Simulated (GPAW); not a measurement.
# GeS (honeycomb monolayer): sheet polarisability

What do local fields do to the response of GeS (honeycomb monolayer)?

Program: GPAW 26.7.0. Level of theory: LDA and many-body steps on it, plane waves. Results are calculated unless marked as measured.

### 1. The starting structure

The cell holds 2 atoms: 1 Ge and 1 S. Cell: a = 3.375 Å, b = 3.375 Å, c = 11.400 Å, α = 90.0°, β = 90.0°, γ = 120.0°. Vacuum lies along c.

As a file:

```
Ge S
1.0
     3.37472    0.00000    0.00000
    -1.68736    2.92259    0.00000
     0.00000    0.00000   11.40000
Ge S
1 1
Cartesian
  0.0000 1.9484 5.0173
  1.6874 0.9742 6.3827
```

The structure was relaxed with LDA. The runs that relaxed it are not among those shown.

### 2. Empty states on the mesh, 21×21×1 mesh, 149 bands

This step: GPAW 26.7.0; DFT, LDA, plane waves, PAW.

The sums over transitions need many empty states on a uniform mesh; this step solves for them.

run.py reads:

```python
import json
import numpy as np
from gpaw.mpi import world
from gpaw import GPAW

calc = GPAW('gs.gpw').fixed_density(kpts={'size': (21, 21, 1), 'gamma': True},
    nbands=173,
    convergence={'bands': 149},
    txt='nscf.txt')
calc.write('full.gpw', mode='all')
res = {}
kpts = calc.get_ibz_k_points()
res['kpts'] = kpts
res['eigenvalues'] = [calc.get_eigenvalues(kpt=k) for k in range(len(kpts))]
res['n_electrons'] = calc.get_number_of_electrons()

if world.rank == 0:
    with open('result.json', 'w') as f:
        json.dump(res, f, default=lambda x: x.tolist())
```

Command:

```bash
mpirun -n 4 gpaw python run.py
```

Numbers of over 12 decimals in the logs are rounded to 6 here.

Output:

```text
Diagonalizing LCAO Hamiltonian
Converting LCAO to pw mode
convergence criteria:
- Maximum integral of absolute [eigenst]ate change: 4e-08 eV^2 / valence electron
maximum number of iterations: 100

SCF iterations
|iter     |     time |      energy | eigst |  dens |
|iter:   1|  |             | +4.63 |       |
|iter:   2|  |             | +3.44 |       |
|iter:   3|  |             | +2.32 |       |
[...]
|iter:  14|  |             | -6.81 |       |
|iter:  15|  |             | -7.26 |       |
|iter:  16|  |             | -7.57c|       |
SCF steps: 16
  __  _  _
 | _ |_)|_||  |
 |__||  | ||/\| - 26.7.0

Input parameters:
  mode=PW(ecut=450.000000),
  convergence={'bands': 149},
  gpts=array([18, 18, 56]),
  kpts=MonkhorstPack(size=(21, 21, 1), gamma=True),
  maxiter=100,
  nbands=173,
  occupations=Occupations(name='fermi-dirac', width=0.001, fixmagmom=False),
  parallel={},
  xc=XC(name='LDA')
# Writing to full.gpw (mode='all')
  [... matrices ...]

timing:  # [seconds]
  Total: 0.123  # ━━━━━━━━━━━━━━━━━━━━━━━━━━━━━━━━━━━━━━━━━━━━━━━━━━━━━━━━━━━
```

Wall time 3 min (4 MPI ranks of Arm Neoverse V1, shared host); peak memory 1.1 GiB.

Numbers from this step:

| Property | Result |
| --- | --- |
| gap | 2.445 eV |
| k of the valence top | 0.3333, -0.1429, 0 |
| k of the conduction bottom | 0.381, 0, 0 |
| least direct gap | 2.664 eV |
| k points computed | 48 |
| lowest point of the top converged band, above the valence top | 67.0487 eV |

On this mesh the gap is 2.445 eV.

### 3. RPA response

The response function is computed on a frequency grid, with local fields up to the given cutoff.

This step: linear response, RPA, on LDA, plane waves, PAW.

run.py reads:

```python
import json
import numpy as np
from gpaw.mpi import world
from gpaw.response.df import DielectricFunction

df = DielectricFunction('full.gpw',
    ecut=50,
    nbands=149,
    eta=0.2,
    frequencies={'type': 'nonlinear', 'domega0': 0.05, 'omega2': 10.0},
    intraband=False,
    truncation='2D',
    txt='df.txt')
res = {'optical': {}, 'eels': []}
for d in 'x':
    y0, y = df.get_polarizability(direction=d, xc='RPA', filename=None)
    res['optical'][d] = [y0.real, y0.imag, y.real, y.imag]
res['w'] = df.get_frequencies()
for q_c in [[0.0476190476, 0, 0], [0.2380952381, 0, 0], [0.4761904762, 0, 0], [0.7619047619, 0, 0], [1.2380952381, 0, 0]]:
    res['eels'].append(df.get_eels_spectrum(q_c=q_c, xc='RPA', filename=None))

if world.rank == 0:
    with open('result.json', 'w') as f:
        json.dump(res, f, default=lambda x: x.tolist())
```

Command:

```bash
mpirun -n 4 gpaw python run.py
```

Output:

```text
Using integrator: PointIntegrator
NonLinearFrequencyDescriptor(from 0.000 to 82.956 eV, 375 points)
Nonperiodic BCs:  [False False  True]
Using integrator: PointIntegrator
NonLinearFrequencyDescriptor(from 0.000 to 82.956 eV, 375 points)
Nonperiodic BCs:  [False False  True]

Calculating chi0 body with:
    Ground state adapter containing:
    Number of spins: 1
    Number of kpoints: 441
    Number of irreducible kpoints: 48
    Number of completely occupied states: 5
    Number of partially occupied states: 5
    Occupied states memory: 1.38427734375 M / cpu

    Linear response parametrization:
    q_c: [0.0, 0.0, 0.0]
    Number of frequency points: 375
    Planewave cutoff: 50.0
    Number of bands: 149
    Number of planewaves: 79
    Broadening (eta): 0.2
    comm.size: 4
    kncomm.size: 4
    blockcomm.size: 1

    Memory estimate of potentially large arrays:
        chi0_wGG: 35.711288 M / cpu
Integrating chi0 body.

Symmetries of q_c:
    Direct symmetries (Uq -> q): 6
    Indirect symmetries (TUq -> q): 6
In total 12 allowed symmetries.

  [... matrices ...]
48 groups of equivalent kpoints. 89.115646% reduction.

Integral kind: spectral function

Calculating chi0 optical extensions with:
    Ground state adapter containing:
    Number of spins: 1
    Number of kpoints: 441
    Number of irreducible kpoints: 48
    Number of completely occupied states: 5
    Number of partially occupied states: 5
    Occupied states memory: 1.38427734375 M / cpu

    Linear response parametrization:
    Number of frequency points: 375
    Planewave cutoff: 50.0
    Number of bands: 149
    Number of planewaves: 79
    Broadening (eta): 0.2
Integrating chi0 head and wings.

Symmetries of q_c:
    Direct symmetries (Uq -> q): 6
    Indirect symmetries (TUq -> q): 6
In total 12 allowed symmetries.

  [... matrices ...]
48 groups of equivalent kpoints. 89.115646% reduction.

Integral kind: spectral function wings

Calculating chi0 body with:
    Ground state adapter containing:
    Number of spins: 1
    Number of kpoints: 441
    Number of irreducible kpoints: 48
    Number of completely occupied states: 5
    Number of partially occupied states: 5
    Occupied states memory: 1.38427734375 M / cpu

    Linear response parametrization:
    q_c: [0.0476190476, 0.0, 0.0]
    Number of frequency points: 375
    Planewave cutoff: 50.0
    Number of bands: 149
    Number of planewaves: 79
    Broadening (eta): 0.2
    comm.size: 4
    kncomm.size: 4
    blockcomm.size: 1

    Memory estimate of potentially large arrays:
        chi0_wGG: 35.711288 M / cpu
Integrating chi0 body.

Symmetries of q_c:
    Direct symmetries (Uq -> q): 2
    Indirect symmetries (TUq -> q): 0
In total 2 allowed symmetries.

  [... matrices ...]
231 groups of equivalent kpoints. 47.619048% reduction.

Integral kind: spectral function

[... 4 further calls ...]
```

It took 1.8 min on 4 MPI ranks; peak memory 1.5 GiB; 7.1 min of CPU time.

Numbers from this step:

* static polarisability of the sheet (Å): 2.901
* the same without local fields: 3.361

The static value is 2.90.

The Im polarisability of the sheet has structure finer than the step of the table below, so its rows give means over 1 eV, whole bins alone (the curve runs from 0 to 39.8 eV). Peaks (eV: height): xx, no local fields 3.4: 5.77, 4.2: 6.56; xx, local fields 4.2: 5.96.

RPA, broadening 0.2 eV. Im polarisability of the sheet against photon energy; means over each step:

| photon energy (eV) | xx, no local fields (Å) | xx, local fields (Å) |
| --- | --- | --- |
| 1 | 0.0963 | 0.0768 |
| 2 | 0.459 | 0.342 |
| 3 | 3.61 | 2.63 |
| 4 | 5.49 | 5.10 |
| 5 | 4.64 | 3.86 |
| 6 | 3.90 | 3.31 |
| 7 | 2.01 | 2.19 |
| 8 | 1.23 | 1.18 |
| 9 | 0.946 | 0.920 |
| 10 | 0.629 | 0.557 |
| 11 | 0.615 | 0.506 |
| 12 | 0.512 | 0.512 |
| 13 | 0.326 | 0.410 |
| 14 | 0.199 | 0.254 |
| 15 | 0.155 | 0.183 |
| 16 | 0.131 | 0.152 |
| 17 | 0.118 | 0.132 |
| 18 | 0.0935 | 0.133 |
| 19 | 0.0710 | 0.110 |
| 20 | 0.0573 | 0.104 |
| 21 | 0.0459 | 0.0948 |
| 22 | 0.0381 | 0.0733 |
| 23 | 0.0327 | 0.0640 |
| 24 | 0.0279 | 0.0569 |
| 25 | 0.0235 | 0.0507 |
| 26 | 0.0183 | 0.0397 |
| 27 | 0.0149 | 0.0327 |
| 28 | 0.0128 | 0.0302 |
| 29 | 0.0122 | 0.0278 |
| 30 | 0.0113 | 0.0250 |
| 31 | 0.0101 | 0.0217 |
| 32 | 0.00857 | 0.0176 |
| 33 | 0.00783 | 0.0161 |
| 34 | 0.00764 | 0.0144 |
| 35 | 0.00652 | 0.0113 |
| 36 | 0.00555 | 0.00930 |
| 37 | 0.00519 | 0.00790 |
| 38 | 0.00492 | 0.00678 |
| 39 | 0.00468 | 0.00622 |

### 4. RPA response, local-field cutoff (21×21×1 mesh, 149 bands, screening to 100 eV, broadening 0.2 eV)

Edit run.py of step 3 so:

```diff
@@ -6,3 +6,3 @@
 df = DielectricFunction('full.gpw',
-    ecut=50,
+    ecut=100,
     nbands=149,
@@ -18,3 +18,3 @@
 res['w'] = df.get_frequencies()
-for q_c in [[0.0476190476, 0, 0], [0.2380952381, 0, 0], [0.4761904762, 0, 0], [0.7619047619, 0, 0], [1.2380952381, 0, 0]]:
+for q_c in [[0.4761904762, 0, 0]]:
     res['eels'].append(df.get_eels_spectrum(q_c=q_c, xc='RPA', filename=None))
```

Command:

```bash
mpirun -n 4 gpaw python run.py
```

Output:

```text
Using integrator: PointIntegrator
NonLinearFrequencyDescriptor(from 0.000 to 82.956 eV, 375 points)
Nonperiodic BCs:  [False False  True]
Using integrator: PointIntegrator
NonLinearFrequencyDescriptor(from 0.000 to 82.956 eV, 375 points)
Nonperiodic BCs:  [False False  True]

Calculating chi0 body with:
    Ground state adapter containing:
    Number of spins: 1
    Number of kpoints: 441
    Number of irreducible kpoints: 48
    Number of completely occupied states: 5
    Number of partially occupied states: 5
    Occupied states memory: 1.38427734375 M / cpu

    Linear response parametrization:
    q_c: [0.0, 0.0, 0.0]
    Number of frequency points: 375
    Planewave cutoff: 100.0
    Number of bands: 149
    Number of planewaves: 265
    Broadening (eta): 0.2
    comm.size: 4
    kncomm.size: 4
    blockcomm.size: 1

    Memory estimate of potentially large arrays:
        chi0_wGG: 401.830673 M / cpu
Integrating chi0 body.

Symmetries of q_c:
    Direct symmetries (Uq -> q): 6
    Indirect symmetries (TUq -> q): 6
In total 12 allowed symmetries.

  [... matrices ...]
48 groups of equivalent kpoints. 89.115646% reduction.

Integral kind: spectral function

Calculating chi0 optical extensions with:
    Ground state adapter containing:
    Number of spins: 1
    Number of kpoints: 441
    Number of irreducible kpoints: 48
    Number of completely occupied states: 5
    Number of partially occupied states: 5
    Occupied states memory: 1.38427734375 M / cpu

    Linear response parametrization:
    Number of frequency points: 375
    Planewave cutoff: 100.0
    Number of bands: 149
    Number of planewaves: 265
    Broadening (eta): 0.2
Integrating chi0 head and wings.

Symmetries of q_c:
    Direct symmetries (Uq -> q): 6
    Indirect symmetries (TUq -> q): 6
In total 12 allowed symmetries.

  [... matrices ...]
48 groups of equivalent kpoints. 89.115646% reduction.

Integral kind: spectral function wings

Calculating chi0 body with:
    Ground state adapter containing:
    Number of spins: 1
    Number of kpoints: 441
    Number of irreducible kpoints: 48
    Number of completely occupied states: 5
    Number of partially occupied states: 5
    Occupied states memory: 1.38427734375 M / cpu

    Linear response parametrization:
    q_c: [0.4761904762, 0.0, 0.0]
    Number of frequency points: 375
    Planewave cutoff: 100.0
    Number of bands: 149
    Number of planewaves: 262
    Broadening (eta): 0.2
    comm.size: 4
    kncomm.size: 4
    blockcomm.size: 1

    Memory estimate of potentially large arrays:
        chi0_wGG: 392.784119 M / cpu
Integrating chi0 body.

Symmetries of q_c:
    Direct symmetries (Uq -> q): 2
    Indirect symmetries (TUq -> q): 0
In total 2 allowed symmetries.

  [... matrices ...]
231 groups of equivalent kpoints. 47.619048% reduction.

Integral kind: spectral function
```

The job ended after 48 s (4 MPI ranks; peak memory 4.2 GiB; 3.2 min of CPU time).

Numbers from this step:

```yaml
static_polarisability_of_the_sheet_a: 2.811
the_same_without_local_fields: 3.361
```

The static value is 2.81.

### 5. RPA response, fewer bands (21×21×1 mesh, 10 bands, screening to 50 eV, broadening 0.2 eV)

Edit run.py of step 4 so:

```diff
@@ -6,4 +6,4 @@
 df = DielectricFunction('full.gpw',
-    ecut=100,
-    nbands=149,
+    ecut=50,
+    nbands=10,
     eta=0.2,
@@ -18,3 +18,3 @@
 res['w'] = df.get_frequencies()
-for q_c in [[0.4761904762, 0, 0]]:
+for q_c in []:
     res['eels'].append(df.get_eels_spectrum(q_c=q_c, xc='RPA', filename=None))
```

Command:

```bash
mpirun -n 4 gpaw python run.py
```

Output:

```text
Using integrator: PointIntegrator
NonLinearFrequencyDescriptor(from 0.000 to 24.058 eV, 242 points)
Nonperiodic BCs:  [False False  True]
Using integrator: PointIntegrator
NonLinearFrequencyDescriptor(from 0.000 to 24.058 eV, 242 points)
Nonperiodic BCs:  [False False  True]

Calculating chi0 body with:
    Ground state adapter containing:
    Number of spins: 1
    Number of kpoints: 441
    Number of irreducible kpoints: 48
    Number of completely occupied states: 5
    Number of partially occupied states: 5
    Occupied states memory: 1.38427734375 M / cpu

    Linear response parametrization:
    q_c: [0.0, 0.0, 0.0]
    Number of frequency points: 242
    Planewave cutoff: 50.0
    Number of bands: 10
    Number of planewaves: 79
    Broadening (eta): 0.2
    comm.size: 4
    kncomm.size: 4
    blockcomm.size: 1

    Memory estimate of potentially large arrays:
        chi0_wGG: 23.045685 M / cpu
Integrating chi0 body.

Symmetries of q_c:
    Direct symmetries (Uq -> q): 6
    Indirect symmetries (TUq -> q): 6
In total 12 allowed symmetries.

  [... matrices ...]
48 groups of equivalent kpoints. 89.115646% reduction.

Integral kind: spectral function

Calculating chi0 optical extensions with:
    Ground state adapter containing:
    Number of spins: 1
    Number of kpoints: 441
    Number of irreducible kpoints: 48
    Number of completely occupied states: 5
    Number of partially occupied states: 5
    Occupied states memory: 1.38427734375 M / cpu

    Linear response parametrization:
    Number of frequency points: 242
    Planewave cutoff: 50.0
    Number of bands: 10
    Number of planewaves: 79
    Broadening (eta): 0.2
Integrating chi0 head and wings.

Symmetries of q_c:
    Direct symmetries (Uq -> q): 6
    Indirect symmetries (TUq -> q): 6
In total 12 allowed symmetries.

  [... matrices ...]
48 groups of equivalent kpoints. 89.115646% reduction.

Integral kind: spectral function wings
```

It took 4 s on 4 MPI ranks; peak memory 0.49 GiB; 16 s of CPU time.

This step gave:

```yaml
static_polarisability_of_the_sheet_a: 2.809
the_same_without_local_fields: 3.230
```

### 6. RPA response, scissors (21×21×1 mesh, 149 bands, screening to 50 eV, broadening 0.2 eV)

Edit run.py of step 5 so:

```diff
@@ -7,3 +7,3 @@
     ecut=50,
-    nbands=10,
+    nbands=149,
     eta=0.2,
@@ -12,2 +12,3 @@
     truncation='2D',
+    eshift=1.5,
     txt='df.txt')
```

Command:

```bash
mpirun -n 4 gpaw python run.py
```

Output:

```text
Using integrator: PointIntegrator
NonLinearFrequencyDescriptor(from 0.000 to 82.956 eV, 375 points)
Nonperiodic BCs:  [False False  True]
Using integrator: PointIntegrator
NonLinearFrequencyDescriptor(from 0.000 to 82.956 eV, 375 points)
Nonperiodic BCs:  [False False  True]

Calculating chi0 body with:
    Ground state adapter containing:
    Number of spins: 1
    Number of kpoints: 441
    Number of irreducible kpoints: 48
    Number of completely occupied states: 5
    Number of partially occupied states: 5
    Occupied states memory: 1.38427734375 M / cpu

[...]
Number of spins: 1
    Number of kpoints: 441
    Number of irreducible kpoints: 48
    Number of completely occupied states: 5
    Number of partially occupied states: 5
    Occupied states memory: 1.38427734375 M / cpu

    Linear response parametrization:
    Number of frequency points: 375
    Planewave cutoff: 50.0
    Number of bands: 149
    Number of planewaves: 79
    Broadening (eta): 0.2
Integrating chi0 head and wings.

Symmetries of q_c:
    Direct symmetries (Uq -> q): 6
    Indirect symmetries (TUq -> q): 6
In total 12 allowed symmetries.

  [... matrices ...]
48 groups of equivalent kpoints. 89.115646% reduction.

Integral kind: spectral function wings
```

The job ended after 12 s (4 MPI ranks; peak memory 1.4 GiB).

Numbers from this step:

```yaml
static_polarisability_of_the_sheet_a: 2.220
the_same_without_local_fields: 2.521
```

The static value is 2.22.

The Im polarisability of the sheet has structure finer than the step of the table below, so its rows give means over 1 eV, whole bins alone (the curve runs from 0 to 39.8 eV). Peaks (eV: height): xx, no local fields 5.0: 5.49, 5.8: 6.72; xx, local fields 5.8: 6.12, 7.8: 3.78.

RPA, broadening 0.2 eV. Table of Im polarisability of the sheet by photon energy; means over each step:

| photon energy (eV) | xx, no local fields (Å) | xx, local fields (Å) |
| --- | --- | --- |
| 1 | 0.0316 | 0.0263 |
| 2 | 0.0808 | 0.0665 |
| 3 | 0.213 | 0.170 |
| 4 | 1.54 | 1.09 |
| 5 | 4.89 | 4.19 |
| 6 | 5.64 | 5.01 |
| 7 | 4.03 | 3.23 |
| 8 | 3.18 | 3.22 |
| 9 | 1.40 | 1.44 |
| 10 | 1.11 | 1.09 |
| 11 | 0.759 | 0.735 |
| 12 | 0.593 | 0.516 |
| 13 | 0.612 | 0.548 |
| 14 | 0.412 | 0.474 |
| 15 | 0.252 | 0.343 |
| 16 | 0.176 | 0.216 |
| 17 | 0.140 | 0.167 |
| 18 | 0.125 | 0.147 |
| 19 | 0.111 | 0.136 |
| 20 | 0.0791 | 0.126 |
| 21 | 0.0641 | 0.112 |
| 22 | 0.0528 | 0.105 |
| 23 | 0.0411 | 0.0869 |
| 24 | 0.0361 | 0.0724 |
| 25 | 0.0304 | 0.0626 |
| 26 | 0.0261 | 0.0572 |
| 27 | 0.0212 | 0.0480 |
| 28 | 0.0167 | 0.0371 |
| 29 | 0.0140 | 0.0335 |
| 30 | 0.0127 | 0.0307 |
| 31 | 0.0120 | 0.0283 |
| 32 | 0.0109 | 0.0250 |
| 33 | 0.00949 | 0.0207 |
| 34 | 0.00819 | 0.0176 |
| 35 | 0.00796 | 0.0165 |
| 36 | 0.00734 | 0.0137 |
| 37 | 0.00600 | 0.0108 |
| 38 | 0.00550 | 0.00918 |
| 39 | 0.00512 | 0.00759 |

### 7. RPA response, unknown integration mode (21×21×1 mesh, 149 bands, screening to 30 eV, broadening 0.2 eV)

Edit run.py of step 6 so:

```diff
@@ -6,3 +6,3 @@
 df = DielectricFunction('full.gpw',
-    ecut=50,
+    ecut=30,
     nbands=149,
@@ -12,3 +12,3 @@
     truncation='2D',
-    eshift=1.5,
+    integrationmode='gaussian',
     txt='df.txt')
```

Command:

```bash
mpirun -n 4 gpaw python run.py
```

Output:

```text

--- the script ended with ---
ValueError: Integration mode "gaussian" not implemented.
```

The job ended after 12 s (4 MPI ranks; peak memory 0.6 GiB).

The run stopped with an error after 12 s.

The program's words: ValueError: Integration mode "gaussian" not implemented.

The fault put into this input: unknown integration mode.

### 8. The runs together

Times are wall times on 4 MPI ranks of Arm Neoverse V1, shared host, good to a factor of about two.

The polarisability of a sheet is α = (ε − 1) L / 4π, with L the height of the cell, and does not depend on L.

| run | static polarisability (Å) | without local fields | time |
| --- | --- | --- | --- |
| RPA response | 2.90 | 3.36 | 1.8 min |
| RPA response, local-field cutoff (21×21×1 mesh, 149 bands, screening to 100 eV, broadening 0.2 eV) | 2.81 | 3.36 | 48 s |
| RPA response, fewer bands (21×21×1 mesh, 10 bands, screening to 50 eV, broadening 0.2 eV) | 2.81 | 3.23 | 4 s |
| RPA response, scissors (21×21×1 mesh, 149 bands, screening to 50 eV, broadening 0.2 eV) | 2.22 | 2.52 | 12 s |

### 9. Results

```
RPA response                                                                                       : static polarisability (Å) 2.90
RPA response, local-field cutoff (21×21×1 mesh, 149 bands, screening to 100 eV, broadening 0.2 eV) : static polarisability (Å) 2.81
RPA response, fewer bands (21×21×1 mesh, 10 bands, screening to 50 eV, broadening 0.2 eV)          : static polarisability (Å) 2.81
RPA response, scissors (21×21×1 mesh, 149 bands, screening to 50 eV, broadening 0.2 eV)            : static polarisability (Å) 2.22
```

In words: In the optical limit the electronic static polarisability (Å) is 2.90, against 3.36 without local fields. RPA response, local-field cutoff (21×21×1 mesh, 149 bands, screening to 100 eV, broadening 0.2 eV): static polarisability (Å) = 2.81. RPA response, fewer bands (21×21×1 mesh, 10 bands, screening to 50 eV, broadening 0.2 eV): static polarisability (Å) = 2.81. RPA response, scissors (21×21×1 mesh, 149 bands, screening to 50 eV, broadening 0.2 eV): static polarisability (Å) = 2.22. ε(0) converges slowly with a Γ-centred mesh, and this one is not shown settled. Unless a shift is named, the levels are those of the density functional, and only a kernel with a long-range part can bind an exciton.

[Paths, hosts, dates, memory and timing lines, banners, echoed tables and standing remarks are left out of the program output.]

[Logs are printed without paths, hosts, clocks, repeated set-up lines and the standing remarks that a program may print on its own settings, such as how far it seeks lower states.]

[Runs of the session that timed out or met a known fault of the program may be left out.]

[Hosts, paths, dates, database ids (printed as entryN), source tags and the programs' standing remarks are cut or masked in the printed files.]
